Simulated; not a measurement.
**Rh(100) / 4 layers Ir(100) / Rh(100): conductance against the smearing width**

Wanted: the least effort in the smearing width that serves for the transmission of Rh(100) / 4 layers Ir(100) / Rh(100).

Program: an electronic-structure code. Level of theory: plane-wave DFT, PBE, PAW files; ballistic transport by layer matching (Landauer), zero bias. Results are calculated unless marked as measured.

Most raw output is cut from this account.

### Step 1. Starting point

The cell holds 12 atoms: 8 Rh and 4 Ir. Cell: a = 2.689 Å, b = 2.689 Å, c = 23.038 Å, α = 90.0°, β = 90.0°, γ = 90.0°. It derives from Rh and Ir. Regions: lead, 8 atoms (8 Rh); films, 4 atoms (4 Ir). The structure is stacked along c, and the current runs across the ab planes.

### Step 2. Rung 1

This rung of a ladder sets the smearing width to 0.4 eV, coarser than advised. Energies from -0.27 to 0.27 eV in steps of 0.036 eV cover the slope of the Fermi function at 300 K, so the program can form a conductance.

Contents of input.yaml:

```yaml
crystal:
  lattice:
    - [2.6891977995, 0.0, 0.0]
    - [0.0, 2.6891977995, 0.0]
    - [0.0, 0.0, 23.0384854814]
  atoms:
    - { symbol: Rh, position: [0.0, 0.0, 0.0412689888] }
    - { symbol: Rh, position: [0.5, 0.5, 0.1238069665] }
    - { symbol: Rh, position: [0.0, 0.0, 0.2063449442] }
    - { symbol: Rh, position: [0.5, 0.5, 0.2888829218] }
    - { symbol: Ir, position: [0.0, 0.0, 0.372613933] }
    - { symbol: Ir, position: [0.5, 0.5, 0.4575379777] }
    - { symbol: Ir, position: [0.0, 0.0, 0.5424620223] }
    - { symbol: Ir, position: [0.5, 0.5, 0.627386067] }
    - { symbol: Rh, position: [0.0, 0.0, 0.7111170782] }
    - { symbol: Rh, position: [0.5, 0.5, 0.7936550558] }
    - { symbol: Rh, position: [0.0, 0.0, 0.8761930335] }
    - { symbol: Rh, position: [0.5, 0.5, 0.9587310112] }
kpoints:
  mp_grid: { grid: [12, 12, 2] }
hamiltonian:
  xc: pbe
scf:
  occupations: { method: fermi_dirac, width: 0.4 }
output:
  transmission:
    leads: [[0, 1]]
    kmesh: [18, 18]
    e_range: [-0.27, 0.27]
    de: 0.036
```

On the command line:

```
> dft run input.yaml --threads 4 --pin off --max-ram 8192MiB --backend cpu --events-out ev --progress --plain --runs-dir out
```

The job ended after 46 s (4 threads of Arm Neoverse V1, shared host; peak memory 1.2 GiB; 2.8 min of CPU time).

The run finished; it serves as a test, and its numbers are not taken as the result.

### Step 3. Rung 2

This rung of a ladder sets the smearing width to 0.2 eV, coarser than advised.

Changes to input.yaml since step 2:

```diff
@@ -23,3 +23,3 @@
 scf:
-  occupations: { method: fermi_dirac, width: 0.4 }
+  occupations: { method: fermi_dirac, width: 0.2 }
 output:
```

Wall time 43 s (4 threads); peak memory 1.2 GiB.

The run finished; it serves as a test, and its numbers are not taken as the result.

### Step 4. Rung 3

This rung of a ladder sets the smearing width to 0.1 eV.

Changes to input.yaml since step 3:

```diff
@@ -23,3 +23,3 @@
 scf:
-  occupations: { method: fermi_dirac, width: 0.2 }
+  occupations: { method: fermi_dirac, width: 0.1 }
 output:
```

It took 44 s on 4 threads; peak memory 1.2 GiB; 2.7 min of CPU time.

This step gave:

```
free energy                                                                : -98964.5398 eV
energy at zero smearing                                                    : -98964.3160 eV
Fermi energy                                                               : 23.53 eV
cell area                                                                  : 7.232 Å²
step of the lead's potential                                               : 2.3 meV
ballistic conductance of the lead                                          : 2.32e15 S/m²
estimated errors of the lead's conductance                                 : 0, 7.8, 0.6 % (band edges, k-mesh, distance from neutral)
lead conductance per cell                                                  : 2.164 G₀
conductance of the junction                                                : 1.99e15 S/m²
junction conductance per cell                                              : 1.854 G₀
estimated errors of the junction's conductance                             : 0, 0, 5.5, 0.6, 0.3 % (energy step, band edges, k-mesh, leads' steps, distance from neutral)
area resistance that the stack adds (contact term taken off, spin by spin) : 0.07204 fΩ m²
```

Per spin. Table of transmission, zone mean by energy, zero at the Fermi level:

```csv
energy (eV),"transmission, zone mean"
-0.270,1.83
-0.234,1.82
-0.198,1.83
-0.162,1.80
-0.126,1.80
-0.090,1.80
-0.054,1.84
-0.018,1.82
0.018,1.87
0.054,1.90
0.090,1.94
0.126,1.95
0.162,1.96
0.198,1.90
0.234,1.90
0.270,1.90
```

The lead's potential steps by 2.3 meV from period to period, small in itself. The program estimates the junction's conductance to 5.5 % from the k-mesh, 0.3 % from the leads' distance from neutral and 0.6 % from their steps.

### Step 5. Rung 4

This rung of a ladder sets the smearing width to 0.05 eV.

Changes to input.yaml since step 4:

```diff
@@ -23,3 +23,3 @@
 scf:
-  occupations: { method: fermi_dirac, width: 0.1 }
+  occupations: { method: fermi_dirac, width: 0.05 }
 output:
```

It took 43 s on 4 threads; peak memory 1.2 GiB; 2.6 min of CPU time.

Numbers from this step:

```yaml
free_energy: -98964.3812 eV
energy_at_zero_smearing: -98964.3332 eV
fermi_energy: 23.55 eV
step_of_the_lead_s_potential: 2.5 meV
ballistic_conductance_of_the_lead: 2.37e15 S/m²
estimated_errors_of_the_lead_s_conductance: 0, 8.2, 1.6 % (band edges, k-mesh, distance from neutral)
lead_conductance_per_cell: 2.213 G₀
conductance_of_the_junction: 2.00e15 S/m²
junction_conductance_per_cell: 1.867 G₀
estimated_errors_of_the_junction_s_conductance: 0.1, 0, 5.6, 0.5, 0.9 % (energy step, band edges, k-mesh, leads' steps, distance from neutral)
area_resistance_that_the_stack_adds_contact_term_taken_off_spin_by_spin: 0.07820 fΩ m²
```

The conductance of the junction is 2.0e15 S/m², 0.68 % over the 2.0e15 S/m² of the last finished run, within the error estimates, leads' steps apart, of 5.5 and 5.6 %.

### Step 6. Rung 5

This rung of a ladder sets the smearing width to 0.025 eV.

Changes to input.yaml since step 5:

```diff
@@ -23,3 +23,3 @@
 scf:
-  occupations: { method: fermi_dirac, width: 0.05 }
+  occupations: { method: fermi_dirac, width: 0.025 }
 output:
```

Run time: 43 s. Hardware: 4 threads; peak memory 1.2 GiB.

This step gave:

| Quantity | Value |
| --- | --- |
| free energy | -98964.3470 eV |
| energy at zero smearing | -98964.3365 eV |
| Fermi energy | 23.57 eV |
| step of the lead's potential | 3.3 meV |
| ballistic conductance of the lead | 2.42e15 S/m² |
| estimated errors of the lead's conductance | 0, 8.3, 3.5 % (band edges, k-mesh, distance from neutral) |
| lead conductance per cell | 2.256 G₀ |
| conductance of the junction | 2.01e15 S/m² |
| junction conductance per cell | 1.880 G₀ |
| estimated errors of the junction's conductance | 0.1, 0, 5.6, 0.6, 1.8 % (energy step, band edges, k-mesh, leads' steps, distance from neutral) |
| area resistance that the stack adds (contact term taken off, spin by spin) | 0.08279 fΩ m² |

The conductance of the junction is 2.0e15 S/m², 0.69 % over the 2.0e15 S/m² of the last finished run, within the error estimates, leads' steps apart, of 5.6 and 5.6 %.

### Step 7. The ladder

Times are for 4 threads of Arm Neoverse V1, shared host. Results by setting:

```csv
no.,rung (eV),conductance of the junction (S/m²),"area resistance that the stack adds (contact term taken off, spin by spin) (fΩ m²)",time,memory (GiB)
1,0.025,2.01e15,0.08279,43 s,1.2
2,0.05,2.00e15,0.07820,43 s,1.2
3,0.1,1.99e15,0.07204,44 s,1.2
```

The runs together. Table of transmission, zone mean by energy, zero at the Fermi level:

```csv
energy (eV),0.025,0.05,0.1
-0.270,1.84,1.82,1.83
-0.234,1.82,1.83,1.82
-0.198,1.80,1.81,1.83
-0.162,1.82,1.80,1.80
-0.126,1.78,1.82,1.80
-0.090,1.78,1.79,1.80
-0.054,1.84,1.79,1.84
-0.018,1.87,1.86,1.82
0.018,1.90,1.88,1.87
0.054,1.94,1.91,1.90
0.090,1.94,1.95,1.94
0.126,1.94,1.94,1.95
0.162,1.90,1.92,1.96
0.198,1.89,1.90,1.90
0.234,1.92,1.87,1.90
0.270,1.93,1.93,1.90
```

### Step 8. What came out

| Quantity | Value |
| --- | --- |
| conductance, smearing width 0.1 | 1.987×10¹⁵ S/m² |
| conductance, smearing width 0.05 | 2.000×10¹⁵ S/m² |
| conductance, smearing width 0.025 | 2.014×10¹⁵ S/m² |

What this shows: Over the ladder the conductance spans 3.5 %. Distance from the last rung (0.025, 43 s): 0.4: 3.4 % in 46 s; 0.2: 2.1 % in 43 s; 0.1: 1.4 % in 44 s; 0.05: 0.69 % in 43 s. From 0.1 on, every rung lies within 2 % of the last, and the time hardly differs. The area resistance, a difference of two terms and so more sensitive, spans 0.0720 to 0.0828 fΩ m² over the rungs at advised settings. The last rung is a reference, not a proven limit, and errors from the settings that all rungs share don't show in this ladder. Spin-orbit coupling is left out, which matters for Ir. Ir(100) is compressed by 0.95 % in plane to fit Rh(100), at its own atomic volume.

[Logs are printed without paths, hosts, clocks, repeated set-up lines and the standing remarks that a program may print on its own settings, such as how far it seeks lower states.]

[Hosts, paths, dates, database ids (printed as entryN), source tags and the programs' standing remarks are cut or masked in the printed files.]
